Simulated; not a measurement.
# Al(110) / 1 layer Rh(110) / Al(110): resistance against film thickness, part 2 of 3

Wanted: interface resistance and thickness dependence for Al(110) / 1 layer Rh(110) / Al(110).

unnamed code; plane-wave DFT, PBE, PAW files; ballistic transport by layer matching (Landauer), zero bias; PAW set soft_1 (the session's first sound run).

So far. Step 2 (With 1 layer): The lead's potential steps by 7.5 meV from period to period, small in itself. The program estimates the junction's conductance to 6.1 % from the k-mesh, 0.1 % from the leads' distance from neutral and 1.4 % from their steps.

## Step 3: With 3 layers, film layers 3

The stack now holds 3 film layers; the k-mesh follows the cell, and the energies span -0.27 to 0.27 eV.

System of this step: Al(110) / 3 layers Rh(110) / Al(110). The cell holds 16 atoms: 13 Al and 3 Rh. Its edges and angles: a = 2.862 Å, b = 4.048 Å, c = 22.166 Å, α = 90.0°, β = 90.0°, γ = 90.0°. It derives from Al and Rh. Regions: lead, 13 atoms (13 Al); films, 3 atoms (3 Rh). The structure is stacked along c, and the current runs across the ab planes.

input.yaml reads:

```yaml
crystal:
  lattice:
    - [2.862347037, 0.0, 0.0]
    - [0.0, 4.04797, 0.0]
    - [0.0, 0.0, 22.1657880079]
  atoms:
    - { symbol: Al, position: [0.0, 0.0, 0.0322833891] }
    - { symbol: Al, position: [0.5, 0.5, 0.0968501673] }
    - { symbol: Al, position: [0.0, 0.0, 0.1614169456] }
    - { symbol: Al, position: [0.5, 0.5, 0.2259837238] }
    - { symbol: Al, position: [0.0, 0.0, 0.290550502] }
    - { symbol: Al, position: [0.5, 0.5, 0.3551172802] }
    - { symbol: Rh, position: [0.0, 0.0, 0.4141726499] }
    - { symbol: Rh, position: [0.5, 0.5, 0.4677166109] }
    - { symbol: Rh, position: [0.0, 0.0, 0.5212605719] }
    - { symbol: Al, position: [0.5, 0.5, 0.5803159415] }
    - { symbol: Al, position: [0.0, 0.0, 0.6448827198] }
    - { symbol: Al, position: [0.5, 0.5, 0.709449498] }
    - { symbol: Al, position: [0.0, 0.0, 0.7740162762] }
    - { symbol: Al, position: [0.5, 0.5, 0.8385830544] }
    - { symbol: Al, position: [0.0, 0.0, 0.9031498327] }
    - { symbol: Al, position: [0.5, 0.5, 0.9677166109] }
kpoints:
  mp_grid: { grid: [13, 9, 2] }
hamiltonian:
  xc: pbe
  pseudopotentials: { kind: paw, paw: { folder: soft_1 } }
scf:
  occupations: { method: fermi_dirac, width: 0.1 }
output:
  transmission:
    leads: [[0, 1]]
    kmesh: [26, 18]
    e_range: [-0.27, 0.27]
    de: 0.036
  write_potential: true
  write_density: true
  volumetric_format: npy
```

Launch:

```console
> dft run input.yaml --threads 4 --pin off --max-ram 8192MiB --backend cpu --events-out ev --progress --plain --runs-dir out
```

Numbers of over 12 decimals in the logs are rounded to 6 here.

What it wrote:

```text
[...]
Crystal: 16 atoms, lattice volume = 256.828 Å³
Basis set: ecut = 420 eV, 5035 PW (Γ)
Bands: 61, of which v1, the nominal top of the filled ones, is band 45 counted from 1 (44 counted from 0)
Symmetry: 8 space group operations
[...]
k-points: 70 of 234
[...]
--- Transmission ---
  basis      : 101 plane waves across, 31 finite elements along
  points     : 140, standing for a mesh of 26 x 18
[...]
filled         : 7.6 meV under the level at which it is neutral
    channels       : 2.168803e0 a spin
[...]
slowest decay  : 0.0133 /Å at (0.5000, 0.3333)
  junction   : crystal 0 to crystal 0, 0.00 to 19.30 Å
    transmission   : 7.252868e-1 a spin
[...]
resistance     : 1.4371e-3 Ω µm² beyond half of each lead's own
[key lines of the parts left out:]
SCF converged after 10 iterations
Free energy (F): -26198.190502 eV
Fermi energy:    10.140529 eV
```

The job ended after 2 min (4 threads of Intel Xeon Platinum 8488C (Sapphire Rapids), shared host; peak memory 1.2 GiB).

Numbers from this step:

- free energy: -26198.1905 eV
- energy at zero smearing: -26198.0495 eV
- Fermi energy: 10.14 eV
- step of the lead's potential: 6.7 meV
- lead conductance per cell: 2.174 G₀
- conductance of the junction: 4.71e14 S/m²
- junction conductance per cell: 0.7038 G₀
- estimated errors of the junction's conductance: 0.1, 0, 7.5, 4.2, 0.4 % (energy step, band edges, k-mesh, leads' steps, distance from neutral)
- area resistance that the stack adds (contact term taken off, spin by spin): 1.437 fΩ m²

Per spin. Transmission, zone mean against energy, zero at the Fermi level:

```csv
energy (eV),"transmission, zone mean"
-0.270,0.725
-0.234,0.711
-0.198,0.683
-0.162,0.683
-0.126,0.662
-0.090,0.657
-0.054,0.689
-0.018,0.689
0.018,0.725
0.054,0.717
0.090,0.729
0.126,0.728
0.162,0.731
0.198,0.759
0.234,0.777
0.270,0.803
```

The conductance of the junction is 4.7e14 S/m², 37 % under the 7.4e14 S/m² of the last finished run.

## Step 4: With 5 layers, k-mesh 13×9×1, film layers 5

The stack now holds 5 film layers; the k-mesh follows the cell, and the energies span -0.27 to 0.27 eV.

System of this step: Al(110) / 5 layers Rh(110) / Al(110). The cell holds 18 atoms: 13 Al and 5 Rh. Cell: a = 2.862 Å, b = 4.048 Å, c = 24.539 Å, α = 90.0°, β = 90.0°, γ = 90.0°. It derives from Al and Rh. Regions: lead, 13 atoms (13 Al); films, 5 atoms (5 Rh). The structure is stacked along c, and the current runs across the ab planes.

input.yaml, the sections that differ from step 3:

```yaml
crystal:
  lattice:
    - [2.862347037, 0.0, 0.0]
    - [0.0, 4.04797, 0.0]
    - [0.0, 0.0, 24.539476186]
  atoms:
    - { symbol: Al, position: [0.0, 0.0, 0.0291606371] }
    - { symbol: Al, position: [0.5, 0.5, 0.0874819112] }
    - { symbol: Al, position: [0.0, 0.0, 0.1458031854] }
    - { symbol: Al, position: [0.5, 0.5, 0.2041244596] }
    - { symbol: Al, position: [0.0, 0.0, 0.2624457337] }
    - { symbol: Al, position: [0.5, 0.5, 0.3207670079] }
    - { symbol: Rh, position: [0.0, 0.0, 0.3741099886] }
    - { symbol: Rh, position: [0.5, 0.5, 0.4224746757] }
    - { symbol: Rh, position: [0.0, 0.0, 0.4708393629] }
    - { symbol: Rh, position: [0.5, 0.5, 0.5192040501] }
    - { symbol: Rh, position: [0.0, 0.0, 0.5675687373] }
    - { symbol: Al, position: [0.5, 0.5, 0.6209117179] }
    - { symbol: Al, position: [0.0, 0.0, 0.6792329921] }
    - { symbol: Al, position: [0.5, 0.5, 0.7375542663] }
    - { symbol: Al, position: [0.0, 0.0, 0.7958755404] }
    - { symbol: Al, position: [0.5, 0.5, 0.8541968146] }
    - { symbol: Al, position: [0.0, 0.0, 0.9125180888] }
    - { symbol: Al, position: [0.5, 0.5, 0.9708393629] }
kpoints:
  mp_grid: { grid: [13, 9, 1] }
# hamiltonian, scf, output: as in step 3
```

What it wrote:

```text
[...]
Crystal: 18 atoms, lattice volume = 284.331 Å³
Basis set: ecut = 420 eV, 5579 PW (Γ)
Bands: 80, of which v1, the nominal top of the filled ones, is band 62 counted from 1 (61 counted from 0)
Symmetry: 8 space group operations
[...]
k-points: 35 of 117
[...]
--- Transmission ---
  basis      : 101 plane waves across, 36 finite elements along
  points     : 140, standing for a mesh of 26 x 18
[...]
filled         : 19.9 meV over the level at which it is neutral
    channels       : 2.164530e0 a spin
[...]
slowest decay  : 0.0193 /Å at (0.5000, 0.3333)
  junction   : crystal 0 to crystal 0, -0.00 to 21.68 Å
    transmission   : 7.829157e-1 a spin
[...]
resistance     : 1.2472e-3 Ω µm² beyond half of each lead's own
[key lines of the parts left out:]
SCF converged after 10 iterations
Free energy (F): -39003.069618 eV
Fermi energy:    11.345999 eV
```

Run time: 2.5 min. Hardware: 4 threads; peak memory 1.2 GiB; 9.2 min of CPU time.

Numbers from this step:

| Item | Value |
| --- | --- |
| free energy | -39003.0696 eV |
| energy at zero smearing | -39002.8616 eV |
| Fermi energy | 11.35 eV |
| step of the lead's potential | 10.1 meV |
| ballistic conductance of the lead | 1.46e15 S/m² |
| estimated errors of the lead's conductance | 0, 7.1, 0.1 % (band edges, k-mesh, distance from neutral) |
| lead conductance per cell | 2.177 G₀ |
| conductance of the junction | 5.17e14 S/m² |
| junction conductance per cell | 0.7732 G₀ |
| estimated errors of the junction's conductance | 0.2, 0.1, 8.6, 8.8, 0.4 % (energy step, band edges, k-mesh, leads' steps, distance from neutral) |
| area resistance that the stack adds (contact term taken off, spin by spin) | 1.247 fΩ m² |

Per spin. Table of transmission, zone mean by energy, zero at the Fermi level:

```csv
energy (eV),"transmission, zone mean"
-0.270,0.726
-0.234,0.750
-0.198,0.750
-0.162,0.740
-0.126,0.738
-0.090,0.747
-0.054,0.769
-0.018,0.773
0.018,0.783
0.054,0.771
0.090,0.765
0.126,0.754
0.162,0.775
0.198,0.776
0.234,0.790
0.270,0.805
```

The conductance of the junction is 5.2e14 S/m², 9.9 % over the 4.7e14 S/m² of the last finished run, no more than the error estimates, leads' steps apart, of 7.5 and 8.6 % together.

## Step 5: With 7 layers, k-mesh 13×9×1, film layers 7

The stack now holds 7 film layers; the k-mesh follows the cell, and the energies span -0.27 to 0.27 eV.

System of this step: Al(110) / 7 layers Rh(110) / Al(110). The cell holds 20 atoms: 13 Al and 7 Rh. Cell: a = 2.862 Å, b = 4.048 Å, c = 26.913 Å, α = 90.0°, β = 90.0°, γ = 90.0°. It derives from Al and Rh. Regions: lead, 13 atoms (13 Al); films, 7 atoms (7 Rh). The structure is stacked along c, and the current runs across the ab planes.

input.yaml, the sections that differ from step 4:

```yaml
crystal:
  lattice:
    - [2.862347037, 0.0, 0.0]
    - [0.0, 4.04797, 0.0]
    - [0.0, 0.0, 26.9131643642]
  atoms:
    - { symbol: Al, position: [0.0, 0.0, 0.0265887262] }
    - { symbol: Al, position: [0.5, 0.5, 0.0797661787] }
    - { symbol: Al, position: [0.0, 0.0, 0.1329436311] }
    - { symbol: Al, position: [0.5, 0.5, 0.1861210836] }
    - { symbol: Al, position: [0.0, 0.0, 0.2392985361] }
    - { symbol: Al, position: [0.5, 0.5, 0.2924759885] }
    - { symbol: Rh, position: [0.0, 0.0, 0.3411142232] }
    - { symbol: Rh, position: [0.5, 0.5, 0.38521324] }
    - { symbol: Rh, position: [0.0, 0.0, 0.4293122569] }
    - { symbol: Rh, position: [0.5, 0.5, 0.4734112738] }
    - { symbol: Rh, position: [0.0, 0.0, 0.5175102906] }
    - { symbol: Rh, position: [0.5, 0.5, 0.5616093075] }
    - { symbol: Rh, position: [0.0, 0.0, 0.6057083244] }
    - { symbol: Al, position: [0.5, 0.5, 0.654346559] }
    - { symbol: Al, position: [0.0, 0.0, 0.7075240115] }
    - { symbol: Al, position: [0.5, 0.5, 0.7607014639] }
    - { symbol: Al, position: [0.0, 0.0, 0.8138789164] }
    - { symbol: Al, position: [0.5, 0.5, 0.8670563689] }
    - { symbol: Al, position: [0.0, 0.0, 0.9202338213] }
    - { symbol: Al, position: [0.5, 0.5, 0.9734112738] }
# kpoints, hamiltonian, scf, output: as in step 4
```

What it wrote:

```text
[...]
Crystal: 20 atoms, lattice volume = 311.835 Å³
Basis set: ecut = 420 eV, 6109 PW (Γ)
Bands: 99, of which v1, the nominal top of the filled ones, is band 79 counted from 1 (78 counted from 0)
Symmetry: 8 space group operations
[...]
k-points: 35 of 117
[...]
--- Transmission ---
  basis      : 101 plane waves across, 42 finite elements along
  points     : 140, standing for a mesh of 26 x 18
[...]
filled         : 29.6 meV under the level at which it is neutral
    channels       : 2.194444e0 a spin
[...]
slowest decay  : 0.0220 /Å at (0.3462, 0.5000)
  junction   : crystal 0 to crystal 0, -0.00 to 24.05 Å
    transmission   : 7.195462e-1 a spin
[...]
resistance     : 1.4578e-3 Ω µm² beyond half of each lead's own
[key lines of the parts left out:]
SCF converged after 10 iterations
Free energy (F): -51808.109343 eV
Fermi energy:    12.288625 eV
```

Wall time 4 min (4 threads); peak memory 1.4 GiB; 14 min of CPU time.

Numbers from this step:

```
free energy                                                                : -51808.1093 eV
energy at zero smearing                                                    : -51807.8438 eV
Fermi energy                                                               : 12.29 eV
step of the lead's potential                                               : 8.5 meV
ballistic conductance of the lead                                          : 1.45e15 S/m²
estimated errors of the lead's conductance                                 : 0, 7, 0.3 % (band edges, k-mesh, distance from neutral)
lead conductance per cell                                                  : 2.169 G₀
conductance of the junction                                                : 4.66e14 S/m²
junction conductance per cell                                              : 0.6964 G₀
estimated errors of the junction's conductance                             : 0.2, 0, 8.1, 10.9, 5.4 % (energy step, band edges, k-mesh, leads' steps, distance from neutral)
area resistance that the stack adds (contact term taken off, spin by spin) : 1.458 fΩ m²
```

Per spin. The transmission, zone mean by energy, zero at the Fermi level:

```csv
energy (eV),"transmission, zone mean"
-0.270,0.632
-0.234,0.613
-0.198,0.631
-0.162,0.634
-0.126,0.620
-0.090,0.608
-0.054,0.631
-0.018,0.665
0.018,0.720
0.054,0.758
0.090,0.832
0.126,0.847
0.162,0.841
0.198,0.814
0.234,0.782
0.270,0.815
```

The conductance of the junction is 4.7e14 S/m², 9.9 % under the 5.2e14 S/m² of the last finished run, no more than the error estimates, leads' steps apart, of 8.6 and 8.1 % together. The estimate from the leads' steps, 11 %, is larger still.

## Step 6: With 9 layers, k-mesh 13×9×1, film layers 9

The stack now holds 9 film layers; the k-mesh follows the cell, and the energies span -0.27 to 0.27 eV.

System of this step: Al(110) / 9 layers Rh(110) / Al(110). The cell holds 22 atoms: 13 Al and 9 Rh. Cell: a = 2.862 Å, b = 4.048 Å, c = 29.287 Å, α = 90.0°, β = 90.0°, γ = 90.0°. It derives from Al and Rh. Regions: lead, 13 atoms (13 Al); films, 9 atoms (9 Rh). The structure is stacked along c, and the current runs across the ab planes.

input.yaml, the sections that differ from step 5:

```yaml
crystal:
  lattice:
    - [2.862347037, 0.0, 0.0]
    - [0.0, 4.04797, 0.0]
    - [0.0, 0.0, 29.2868525423]
  atoms:
    - { symbol: Al, position: [0.0, 0.0, 0.0244337202] }
    - { symbol: Al, position: [0.5, 0.5, 0.0733011605] }
    - { symbol: Al, position: [0.0, 0.0, 0.1221686008] }
    - { symbol: Al, position: [0.5, 0.5, 0.1710360411] }
    - { symbol: Al, position: [0.0, 0.0, 0.2199034814] }
    - { symbol: Al, position: [0.5, 0.5, 0.2687709217] }
    - { symbol: Rh, position: [0.0, 0.0, 0.3134670461] }
    - { symbol: Rh, position: [0.5, 0.5, 0.3539918545] }
    - { symbol: Rh, position: [0.0, 0.0, 0.394516663] }
    - { symbol: Rh, position: [0.5, 0.5, 0.4350414714] }
    - { symbol: Rh, position: [0.0, 0.0, 0.4755662798] }
    - { symbol: Rh, position: [0.5, 0.5, 0.5160910883] }
    - { symbol: Rh, position: [0.0, 0.0, 0.5566158967] }
    - { symbol: Rh, position: [0.5, 0.5, 0.5971407052] }
    - { symbol: Rh, position: [0.0, 0.0, 0.6376655136] }
    - { symbol: Al, position: [0.5, 0.5, 0.682361638] }
    - { symbol: Al, position: [0.0, 0.0, 0.7312290783] }
    - { symbol: Al, position: [0.5, 0.5, 0.7800965186] }
    - { symbol: Al, position: [0.0, 0.0, 0.8289639589] }
    - { symbol: Al, position: [0.5, 0.5, 0.8778313992] }
    - { symbol: Al, position: [0.0, 0.0, 0.9266988395] }
    - { symbol: Al, position: [0.5, 0.5, 0.9755662798] }
# kpoints, hamiltonian, scf, output: as in step 5
```

What it wrote:

```text
[...]
Crystal: 22 atoms, lattice volume = 339.338 Å³
Basis set: ecut = 420 eV, 6649 PW (Γ)
Bands: 118, of which v1, the nominal top of the filled ones, is band 96 counted from 1 (95 counted from 0)
Symmetry: 8 space group operations
[...]
k-points: 35 of 117
[...]
--- Transmission ---
  basis      : 101 plane waves across, 47 finite elements along
  points     : 140, standing for a mesh of 26 x 18
[...]
filled         : 7.6 meV under the level at which it is neutral
    channels       : 2.168803e0 a spin
[...]
slowest decay  : 0.0136 /Å at (0.5000, 0.3333)
  junction   : crystal 0 to crystal 0, 0.00 to 26.42 Å
    transmission   : 6.818742e-1 a spin
[...]
resistance     : 1.5304e-3 Ω µm² beyond half of each lead's own
[key lines of the parts left out:]
SCF converged after 10 iterations
Free energy (F): -64613.304649 eV
Fermi energy:    13.120513 eV
```

The job ended after 5.4 min (4 threads; peak memory 1.7 GiB).

Numbers from this step:

```
free energy                                                                : -64613.3046 eV
energy at zero smearing                                                    : -64613.0122 eV
Fermi energy                                                               : 13.12 eV
step of the lead's potential                                               : 8.9 meV
estimated errors of the lead's conductance                                 : 0, 7, 0 % (band edges, k-mesh, distance from neutral)
lead conductance per cell                                                  : 2.174 G₀
conductance of the junction                                                : 4.51e14 S/m²
junction conductance per cell                                              : 0.6742 G₀
estimated errors of the junction's conductance                             : 0.1, 0.1, 9.7, 12.5, 0.4 % (energy step, band edges, k-mesh, leads' steps, distance from neutral)
area resistance that the stack adds (contact term taken off, spin by spin) : 1.530 fΩ m²
```

Per spin. Table of transmission, zone mean by energy, zero at the Fermi level:

```csv
energy (eV),"transmission, zone mean"
-0.270,0.688
-0.234,0.657
-0.198,0.646
-0.162,0.644
-0.126,0.635
-0.090,0.673
-0.054,0.678
-0.018,0.644
0.018,0.682
0.054,0.701
0.090,0.697
0.126,0.742
0.162,0.713
0.198,0.721
0.234,0.780
0.270,0.778
```

The conductance of the junction is 4.5e14 S/m², 3.2 % under the 4.7e14 S/m² of the last finished run, within the error estimates, leads' steps apart, of 8.1 and 9.7 %. The estimate from the leads' steps, 12 %, is larger still.

## Step 7: The ladder

Times are for 4 threads of Intel Xeon Platinum 8488C (Sapphire Rapids), shared host. The runs compared:

```csv
no.,film layers,"area resistance that the stack adds (contact term taken off, spin by spin) (fΩ m²)",conductance of the junction (S/m²),time,memory (GiB)
1,1,0.6590,7.43e14,3.4 min,0.93
2,3,1.437,4.71e14,2 min,1.2
3,5,1.247,5.17e14,2.5 min,1.2
4,7,1.458,4.66e14,4 min,1.4
5,9,1.530,4.51e14,5.4 min,1.7
```

(Continued in part 3 of 3.)

[Logs are printed without paths, hosts, clocks, repeated set-up lines and the standing remarks that a program may print on its own settings, such as how far it seeks lower states.]

[Hosts, paths, dates, database ids (printed as entryN), source tags and the programs' standing remarks are cut or masked in the printed files.]
